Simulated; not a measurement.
## linear Rb chain: one chain at several levels of theory

Aim: how far do the period, the moment and the conductance of the linear Rb chain depend on the functional, the datasets and spin-orbit coupling, and at what cost?

Program: an electronic-structure code. Level of theory: DFT PBE, plane waves, PAW; relaxation of a chain's period, in the first sound run; inputs show where later runs differ. Results are calculated unless marked as measured.

## 1. Starting point

The cell holds 1 atom: 1 Rb. Cell: a = 12.000 Å, b = 12.000 Å, c = 4.092 Å, α = 90.0°, β = 90.0°, γ = 90.0°. Vacuum lies along a and b. The structure's axis is c.

## 2. Relaxing the period, level PBE, cutoff 420 eV

Band widths follow the bond lengths, so the chain is relaxed first. The atoms and the third cell vector are free; the box across stays fixed as vacuum. Moments are seeded so that a magnetic state can form if it lies lower. A Fermi-Dirac smearing is set since the result may be a metal. The pressure printed is a third of the stress's trace over the whole box, vacuum included; only the stress along the axis is relaxed.

input.yaml reads:

```yaml
crystal:
  lattice:
    - [12.0, 0.0, 0.0]
    - [0.0, 12.0, 0.0]
    - [0.0, 0.0, 4.092]
  atoms:
    - { symbol: Rb, position: [0.5, 0.5, 0.0], spin: 0.5 }
magnetization:
  spin_polarized: true
kpoints:
  mp_grid: { grid: [1, 1, 20] }
scf:
  occupations: { method: fermi_dirac, width: 0.05 }
hamiltonian:
  xc: pbe
relax:
  cell: { fix: [a, b, alpha, beta, gamma] }
  max_steps: 60
```

The run is started by

```bash
> dft run input.yaml --threads 8 --pin off --max-ram 16384MiB --backend cpu --events-out ev --progress --plain --runs-dir out
```

Numbers of over 12 decimals in the logs are rounded to 6 here.

The program printed:

```text
Engine: dft, aarch64-unknown-linux-gnu
Pseudopotentials: kind: paw
Pseudopotential: Rb, paw, valence charge 9, recommended cutoff 420 eV (normal), Rb.paw
Functional definition: PBE
  parameter kappa = 0.804
  parameter beta = 0.066725
  exchange = pbe_x(kappa = kappa, mu = beta*pi^2/3)
  correlation = pbe_c(beta = beta)
Crystal: 1 atoms, lattice volume = 589.248 Å³
Basis set: ecut = 420 eV, 11477 PW (Γ), exchange–correlation on 162×162×60 points (8 copies of the dense FFT grid, shifted against one another)
Bands: 9, of which v1, the nominal top of the filled ones, is band 5 counted from 1 (4 counted from 0)
Symmetry: 16 space group operations
Space group: P4/mmm (ITA 123), of the structure as read, at distance tolerance 8.4e-5 Å
Magnetic group: BNS 123.339 (UNI 999), of the structure as read, at distance tolerance 8.4e-5 Å
k-points: 11 of 20
Non-local potential: Rb, projectors of the file, l = 0: 3, l = 1: 2, l = 2: 2
PAW form: soft (Blöchl's): semilocal exchange-correlation on the pseudo side does not see the compensation charge
PAW one-centre angular grid: Rb, 110 points (default); XC on 64 Gauss nodes
Initial density: superposition of atomic densities (neutral atoms: chi_scale 0, normalization atom)
Starting moments: Σ|m| = 0.5 μB on 1 of 1 site
Initial wavefunctions: pseudopotential atomic-orbital guess
Functional: x = pbe(κ = 0.804, μ = 0.219515), c = pbe(β = 0.066725)
iter 1 solved again at ethr=2.99e-4 eV; its pass at ethr=3.10e-3 eV (dr2=2.69e-2 eV) is discarded
SCF iter   1: F=—  HF=-3266.860723 eV  |F-HF|=—  |Δ(HF+E_count)|=         —  Δρ=3.75e-3 (↑3.75e-3 ↓3.02e-3)  dr2=3.14e-2  dr2_m=6.02e-2  M=0.039 μB ∫|m|=0.042 μB  β_m=0.30  ethr=2.99e-4  ⟨swp⟩=1.1  Hψ=2115  notcnv=0
eigensolver tolerance schedule calibrated: the retry pair's looser diagonalisation under-reported the residual by θ = 0.14 (0.14/decade); ethr = c·dr2/N_el runs at the constant in force after the calibration composes with the one it found (an armed cap, an earlier calibration), c = 5.0e-2
preconditioner: auto → LDOS  [metal: Δε(μ)=0.079 eV  Ē_g=2.337 eV  σ=0.050 eV  W_gap=0.38  n_scr=20 (ndim 8)  ℏωp=1.5 eV  f_vac=0.660  D(μ)=0.90/eV (n_scr^D=4)]
spin=Collinear: LDOS preconditioning applied to the charge; magnetization (m = ρ↑ − ρ↓) channel mixes plain (no charge-response kernel on spin).
SCF iter   2: F=—  HF=-3266.884408 eV  |F-HF|=—  |Δ(HF+E_count)|=   2.37e-2  Δρ=2.63e-3 (↑2.63e-3 ↓2.19e-3)  dr2=1.90e-2  dr2_m=3.03e-2  M=0.031 μB ∫|m|=0.034 μB  β_m=0.30  ethr=1.74e-4  ⟨swp⟩=3.2  Hψ=346  notcnv=0
SCF iter   3: F=—  HF=-3266.899061 eV  |F-HF|=—  |Δ(HF+E_count)|=   1.47e-2  Δρ=1.89e-3 (↑1.51e-3 ↓1.89e-3)  dr2=3.39e-3  dr2_m=1.53e-2  M=0.025 μB ∫|m|=0.026 μB  β_m=0.30  ethr=1.05e-4  ⟨swp⟩=3.3  Hψ=444  notcnv=0
SCF iter   4: F=—  HF=-3266.904549 eV  |F-HF|=—  |Δ(HF+E_count)|=   5.49e-3  Δρ=1.26e-3 (↑1.15e-3 ↓1.26e-3)  dr2=9.80e-4  dr2_m=7.75e-3  M=0.020 μB ∫|m|=0.021 μB  β_m=0.30  ethr=1.88e-5  ⟨swp⟩=2.7  Hψ=366  notcnv=0
SCF iter   5: F=—  HF=-3266.907466 eV  |F-HF|=—  |Δ(HF+E_count)|=   2.92e-3  Δρ=8.56e-4 (↑8.51e-4 ↓8.56e-4)  dr2=1.17e-4  dr2_m=3.92e-3  M=0.016 μB ∫|m|=0.017 μB  β_m=0.30  ethr=5.44e-6  ⟨swp⟩=2.5  Hψ=375  notcnv=0
SCF iter   6: F=—  HF=-3266.908892 eV  |F-HF|=—  |Δ(HF+E_count)|=   1.43e-3  Δρ=6.07e-4 (↑6.07e-4 ↓6.06e-4)  dr2=3.05e-6  dr2_m=1.99e-3  M=0.013 μB ∫|m|=0.013 μB  β_m=0.30  ethr=6.47e-7  ⟨swp⟩=2.2  Hψ=370  notcnv=0
SCF iter   7: F=—  HF=-3266.909577 eV  |F-HF|=—  |Δ(HF+E_count)|=   6.84e-4  Δρ=4.32e-4 (↑4.32e-4 ↓4.32e-4)  dr2=1.38e-6  dr2_m=1.01e-3  M=0.010 μB ∫|m|=0.011 μB  β_m=0.30  ethr=1.69e-8  ⟨swp⟩=2.5  Hψ=337  notcnv=0
SCF iter   8: F=—  HF=-3266.909927 eV  |F-HF|=—  |Δ(HF+E_count)|=   3.50e-4  Δρ=3.08e-4 (↑3.08e-4 ↓3.08e-4)  dr2=3.40e-8  dr2_m=5.14e-4  M=0.008 μB ∫|m|=0.009 μB  β_m=0.30  ethr=7.64e-9  ⟨swp⟩=3.0  Hψ=369  notcnv=0
Mixer restart at iter 8: flushing history
spin-set hold released at iteration 8 (site moments contracting): the magnetisation degrees of freedom join the quasi-Newton model from the next iteration; the mixer history was flushed
SCF iter   9: F=—  HF=-3266.910105 eV  |F-HF|=—  |Δ(HF+E_count)|=   1.79e-4  Δρ=2.20e-4 (↑2.20e-4 ↓2.20e-4)  dr2=2.05e-8  dr2_m=2.62e-4  M=0.007 μB ∫|m|=0.007 μB  β_m=0.65  ethr=1.89e-10  ⟨swp⟩=3.0  Hψ=400  notcnv=0
SCF iter  10: F=—  HF=-3266.910301 eV  |F-HF|=—  |Δ(HF+E_count)|=   1.95e-4  Δρ=5.67e-6 (↑5.60e-6 ↓5.67e-6)  dr2=1.44e-9  dr2_m=1.71e-7  M=0.002 μB ∫|m|=0.002 μB  β_m=0.82  ethr=1.14e-10  ⟨swp⟩=4.1  Hψ=502  notcnv=0
SCF iter  11: F=—  HF=-3266.910340 eV  |F-HF|=—  |Δ(HF+E_count)|=   3.93e-5  Δρ=2.95e-6 (↑2.95e-6 ↓2.76e-6)  dr2=5.92e-9  dr2_m=4.40e-8  M=0.001 μB ∫|m|=0.001 μB  β_m=0.91  ethr=8.00e-12  ⟨swp⟩=4.9  Hψ=597  notcnv=0
SCF iter  12: F=—  HF=-3266.910341 eV  |F-HF|=—  |Δ(HF+E_count)|=   8.73e-7  Δρ=5.66e-7 (↑5.09e-7 ↓5.66e-7)  dr2=6.84e-10  dr2_m=1.54e-9  M=0.000 μB ∫|m|=0.000 μB  β_m=0.94  ethr=8.00e-12  ⟨swp⟩=4.5  Hψ=578  notcnv=0
SCF iter  13: F=—  HF=-3266.910341 eV  |F-HF|=—  |Δ(HF+E_count)|=   2.73e-8  Δρ=1.34e-7 (↑1.11e-7 ↓1.34e-7)  dr2=9.50e-11  dr2_m=8.04e-11  M=0.000 μB ∫|m|=0.000 μB  β_m=0.97  ethr=3.79e-12  ⟨swp⟩=3.5  Hψ=448  notcnv=0
SCF iter  14: F=-3266.910341 eV  HF=-3266.910341 eV  |F-HF|=8.19e-12  |Δ(HF+E_count)|=   1.36e-9  Δρ=1.42e-8 (↑1.42e-8 ↓1.07e-8)  dr2=1.40e-12  dr2_m=6.80e-13  M=-0.000 μB ∫|m|=0.000 μB  ethr=1.00e-12  ⟨swp⟩=2.5  Hψ=398  notcnv=0
WARN: the starting moments were not kept: the SCF closed with an absolute magnetisation of 2.6e-6 μB, where they sum to 0.5 μB in size (1 site). That is at most 0.1 of that sum. Measured as dr2_m measures the in/out step, that magnetisation stands 2.1e-13 eV from none, at or under the dr2_threshold of 1.0e-7 eV: it is no larger than a step whose dr2_m would equal this threshold. The system may hold no moment; this SC [...]
SCF 1 converged in 14 iterations: F = -3266.910341 eV  dr2 = 1.40e-12
  greatest PAW one-centre occupation: 0.976 electrons in one spin orbital (limit 2), on the Rb atom at site 0 (counted from 0), in its partial waves of l = 0
relax step   1: F+E_penalty+E_count = -3266.91034088 eV  Δ(F+E_penalty+E_count) = +0.000e0 eV  max|allowed force component| = 0.000e0 eV/Å  Δτ_max = 0.0000 Å  P = +0.057 GPa  Ω = 589.248 Å³  fix = [a, b, alpha, beta, gamma]  reactions: a -0.013, b -0.013 GPa  (14 SCF iters, dr2 threshold 1.00e-7 eV, accepted)
Crystal: 1 atoms, lattice volume = 592.512 Å³
Basis set: ecut = 420 eV, 11557 PW (Γ), exchange–correlation on 162×162×60 points (8 copies of the dense FFT grid, shifted against one another)
[...]
iter 6 did not close the SCF: its close was put off for a magnetic moment that had not settled (scf_convergence_deferred on its scf_iter line)
SCF iter   6: F=-3266.937260 eV  HF=-3266.937260 eV  |F-HF|=1.16e-9  |Δ(HF+E_count)|=   1.92e-8  Δρ=2.15e-7 (↑2.15e-7 ↓1.49e-7)  dr2=1.02e-9  dr2_m=1.01e-10  M=-0.000 μB ∫|m|=0.000 μB  β_m=0.98  ethr=5.14e-10  ⟨swp⟩=2.3  Hψ=678  notcnv=0
SCF iter   7: F=-3266.937260 eV  HF=-3266.937260 eV  |F-HF|=5.64e-11  |Δ(HF+E_count)|=   1.54e-9  Δρ=2.82e-8 (↑2.01e-8 ↓2.82e-8)  dr2=2.06e-11  dr2_m=5.70e-13  M=-0.000 μB ∫|m|=0.000 μB  ethr=1.13e-11  ⟨swp⟩=1.0  Hψ=579  notcnv=0
the starting moments were not kept: the SCF closed with an absolute magnetisation of 2.2e-6 μB, where they sum to 0.5 μB in size (1 site). That is at most 0.1 of that sum. Measured as dr2_m measures the in/out step, that magnetisation stands 1.5e-13 eV from none, at or under the dr2_threshold of 8.3e-8 eV: it is no larger than a step whose dr2_m would equal this threshold.
SCF 3 converged in 7 iterations: F = -3266.937260 eV  dr2 = 2.06e-11
  greatest PAW one-centre occupation: 0.975 electrons in one spin orbital (limit 2), on the Rb atom at site 0 (counted from 0), in its partial waves of l = 0
relax step   3: F+E_penalty+E_count = -3266.93725986 eV  Δ(F+E_penalty+E_count) = -2.307e-2 eV  max|allowed force component| = 0.000e0 eV/Å  Δτ_max = 0.0000 Å  P = +0.018 GPa  Ω = 621.238 Å³  energy of the carried Pulay correction = -5.492e-6 eV  fix = [a, b, alpha, beta, gamma]  reactions: a -0.012, b -0.012 GPa  (7 SCF iters, dr2 threshold 8.31e-8 eV, accepted)
[...]
relax step   4: F+E_penalty+E_count = -3266.94403028 eV  Δ(F+E_penalty+E_count) = -6.770e-3 eV  max|allowed force component| = 0.000e0 eV/Å  Δτ_max = 0.0000 Å  P = -0.002 GPa  Ω = 643.750 Å³  energy of the carried Pulay correction = -9.225e-6 eV  fix = [a, b, alpha, beta, gamma]  reactions: a -0.012, b -0.012 GPa  (6 SCF iters, dr2 threshold 1.60e-8 eV, accepted)
[...]
relax step   5: F+E_penalty+E_count = -3266.94448606 eV  Δ(F+E_penalty+E_count) = -4.558e-4 eV  max|allowed force component| = 0.000e0 eV/Å  Δτ_max = 0.0000 Å  P = -0.007 GPa  Ω = 650.630 Å³  energy of the carried Pulay correction = -1.034e-5 eV  fix = [a, b, alpha, beta, gamma]  reactions: a -0.012, b -0.012 GPa  (7 SCF iters, accepted)
Basis set: ecut = 420 eV, 12767 PW (Γ), exchange–correlation on 162×162×64 points (8 copies of the dense FFT grid, shifted against one another)
Initial wavefunctions: pseudopotential atomic-orbital guess (no wavefunctions were taken with the density)
iter 1 solved again at ethr=1.24e-5 eV; its pass at ethr=3.10e-3 eV (dr2=1.12e-3 eV) is discarded
SCF iter   1: F=—  HF=-3266.944445 eV  |F-HF|=—  |Δ(HF+E_count)|=         —  Δρ=4.96e-6 (↑4.96e-6 ↓4.96e-6)  dr2=1.33e-7  dr2_m=1.35e-14  M=-0.000 μB ∫|m|=0.000 μB  β_m=0.30  ethr=1.24e-5  ⟨swp⟩=2.5  Hψ=2260  notcnv=0
eigensolver tolerance schedule: the retry pair's looser diagonalisation over-reported the residual by 8432.21 of it (diagonalisation noise at an unbounded share of the residual, at the tolerance the schedule requests for it); recorded, not acted on — ethr = c·dr2/N_el stays at c = 1.0e-1
preconditioner: auto → Resta (q_TF=auto, 1.337 Å⁻¹)  ε∞=1.5  [insulator: Δε(μ)=0.248 eV  Ē_g=2.160 eV  σ=0.050 eV  W_gap=0.50  n_scr=20 (ndim 8)  ℏωp=1.5 eV  f_vac=0.683  D(μ)=1.09/eV (n_scr^D=4)  ε∞_Penn≈1.5  vacuum switching on, ρ_ref=3.4e-4 e/Å³]
spin=Collinear: Resta preconditioning applied to the charge; magnetization (m = ρ↑ − ρ↓) channel mixes plain (no charge-response kernel on spin).
SCF iter   2: F=—  HF=-3266.944511 eV  |F-HF|=—  |Δ(HF+E_count)|=   6.63e-5  Δρ=2.43e-6 (↑2.43e-6 ↓2.43e-6)  dr2=1.40e-8  dr2_m=1.51e-14  M=-0.000 μB ∫|m|=0.000 μB  β_m=0.34  ethr=1.48e-9  ⟨swp⟩=3.0  Hψ=400  notcnv=0
SCF iter   3: F=—  HF=-3266.944512 eV  |F-HF|=—  |Δ(HF+E_count)|=   9.92e-7  Δρ=1.55e-6 (↑1.55e-6 ↓1.55e-6)  dr2=5.68e-9  dr2_m=7.62e-15  M=-0.000 μB ∫|m|=0.000 μB  β_m=0.62  ethr=1.56e-10  ⟨swp⟩=2.6  Hψ=249  notcnv=0
SCF iter   4: F=—  HF=-3266.944513 eV  |F-HF|=—  |Δ(HF+E_count)|=   6.16e-7  Δρ=5.56e-8 (↑5.55e-8 ↓5.56e-8)  dr2=8.77e-11  dr2_m=2.08e-15  M=0.000 μB ∫|m|=0.000 μB  β_m=0.73  ethr=6.31e-11  ⟨swp⟩=3.0  Hψ=314  notcnv=0
SCF iter   5: F=-3266.944513 eV  HF=-3266.944513 eV  |F-HF|=3.18e-10  |Δ(HF+E_count)|=   2.10e-7  Δρ=2.14e-8 (↑2.14e-8 ↓2.13e-8)  dr2=5.71e-12  dr2_m=2.71e-16  M=0.000 μB ∫|m|=0.000 μB  ethr=1.00e-12  ⟨swp⟩=7.8  Hψ=932  notcnv=0
the starting moments were not kept: the SCF closed with an absolute magnetisation of 1.2e-7 μB, where they sum to 0.5 μB in size (1 site). That is at most 0.1 of that sum. Measured as dr2_m measures the in/out step, that magnetisation stands 1.1e-15 eV from none, at or under the dr2_threshold of 1.0e-11 eV: it is no larger than a step whose dr2_m would equal this threshold.
SCF 6 converged in 5 iterations: F = -3266.944513 eV  dr2 = 5.71e-12
relax step   6: F+E_penalty+E_count = -3266.94451326 eV  Δ(F+E_penalty+E_count) = -2.719e-5 eV  max|allowed force component| = 0.000e0 eV/Å  Δτ_max = 0.0000 Å  P = -0.007 GPa  Ω = 650.630 Å³  fix = [a, b, alpha, beta, gamma]  reactions: a -0.012, b -0.012 GPa  stress off target by 2.81e-3 GPa on what of the cell is left free  SCF on the basis re-selected at this cell (its energy is not comparable with the rows above)  (5 SCF iters)
basis re-selected at this cell: Δ(F+E_penalty+E_count) = -2.719e-5 eV, ΔP = +0.000 GPa vs the last step (what re-selecting the basis moved, of the pressure what is left beyond the Pulay correction that the steps carried, after the strain that the cell walked since its last selection, with what the two solves' SCF thresholds leave and, on support functions, any second-order correction that the steps lacked; it is no measure of the basis error at this ecutwfc). The dense FFT grid was sized anew with the basis: this SCF ran on 81×81×32 points, the steps before it on 81×81×30, so part of this shift can come from that change (see relax.cell in the input reference). [rest of the remark cut]
SCF converged after 5 iterations
Magnetization: 0.0000 μB (4.5000 up, 4.5000 down)
Absolute magnetization: 0.0000 μB (∫|ρ↑−ρ↓|, with the PAW one-centre terms)
Spin contamination: 0.0000 ħ² per cell (⟨S²⟩ above its minimum at these occupations)
Per-site moments (μB) at R_I (Å): [(2.0588939126343456e-9, 1.863784)]
Free energy (F): -3266.944513 eV
Harris-Foulkes:  -3266.944513 eV  (|F-HF|=3.18e-10)
Internal energy: -3266.936370 eV  (E = F + TS)
E sigma→0 (E₀):  -3266.940442 eV
Entropy (-TS):   -0.008143 eV (-8.143 meV/atom)
Fermi energy:    -1.695148 eV
--- Per-component energies (eV) ---
  E_band       = -154.450384
  E_kinetic    = 190.033448
  E_local      = -1189.019117  (includes V_loc(G=0)·N_el)
  E_nonlocal   = 173.764879
  E_hartree    = 421.031263
  E_xc         = -128.621585
  E_vxc        = -134.314281  (∫ρ·V_xc dr)
  E_paw        = -2618.040796  (= ΣΔE_a)
  E_vpaw       = -36.977860  (= ΣTr[D̂ρ^β])
  E_aug_tail   = -0.000001  (compensation charges beyond the density's cutoff)
  E_ewald      = -116.084461
  E_smearing   = -0.008143  (= −TS)
  E_closure    = -0.000000  (closes the sum)
  Σ components = -3266.944513   (vs F -3266.944513, Δ=0.00e0)
--- Forces (eV/Å), atoms counted from 1 ---
  atom   1  Rb     0.00000000     0.00000000     0.00000000
  max |Σ_I F_I| component: 9.86e-32 eV/Å
--- Stress (GPa, compression-positive) ---
       -0.012232       0.000000       0.000000
        0.000000      -0.012232       0.000000
        0.000000       0.000000       0.002807
  P = ⅓ Tr σ = -0.0072 GPa (-0.072 kbar)
--- Relaxed structure (5 steps of the walk, 5 accepted, 1 SCFs on fresh bases) ---
  F+E_penalty+E_count = -3266.94451326 eV   max|allowed force component| = 0.000e0 eV/Å   (the final SCF, on the basis selected at the relaxed cell)
  cell:  # Å, volume = 650.6300 Å³
    - [12.0, 0.0, 0.0]
    - [0.0, 12.0, 0.0]
    - [0.0, 0.0, 4.518264]
  atoms:
    - { symbol: Rb, position: [0.5, 0.5, 0.0] }
```

It took 7.5 s on 8 threads of Arm Neoverse V2, shared host; peak memory 0.84 GiB.

Step by step:

```
step  energy less that of the first step (eV)  largest force component (eV/Å)  pressure (GPa)  volume (Å³)
   1                                   0.0000                          0.0000            0.06       589.25
   2                                  -0.0039                          0.0000            0.05       592.51
   3                                  -0.0269                          0.0000            0.02       621.24
   4                                  -0.0337                          0.0000            0.00       643.75
   5                                  -0.0341                          0.0000           -0.01       650.63
  6*                                  -0.0342                          0.0000           -0.01       650.63
```

Relaxation steps marked * repeat the geometry before them on a plane-wave basis chosen anew for their cell, so energy and pressure can jump there.

```
cell as run  before  after   change
      c (Å)   4.092  4.518  +10.4 %
```

Final coordinates:

```
Rb
1.0
    12.00000    0.00000    0.00000
     0.00000   12.00000    0.00000
     0.00000    0.00000    4.51826
Rb
1
Direct
  0.50000 0.50000 0.00000
```

This step gave:

- energy at zero smearing: -3266.9404 eV
- cell length along the wire: 4.518 Å

The cell's length comes to 4.518 Å with no moment.

[end of part 1 of 3]

[Logs are printed without paths, hosts, clocks, repeated set-up lines and the standing remarks that a program may print on its own settings, such as how far it seeks lower states.]

[Hosts, paths, dates, database ids (printed as entryN), source tags and the programs' standing remarks are cut or masked in the printed files.]
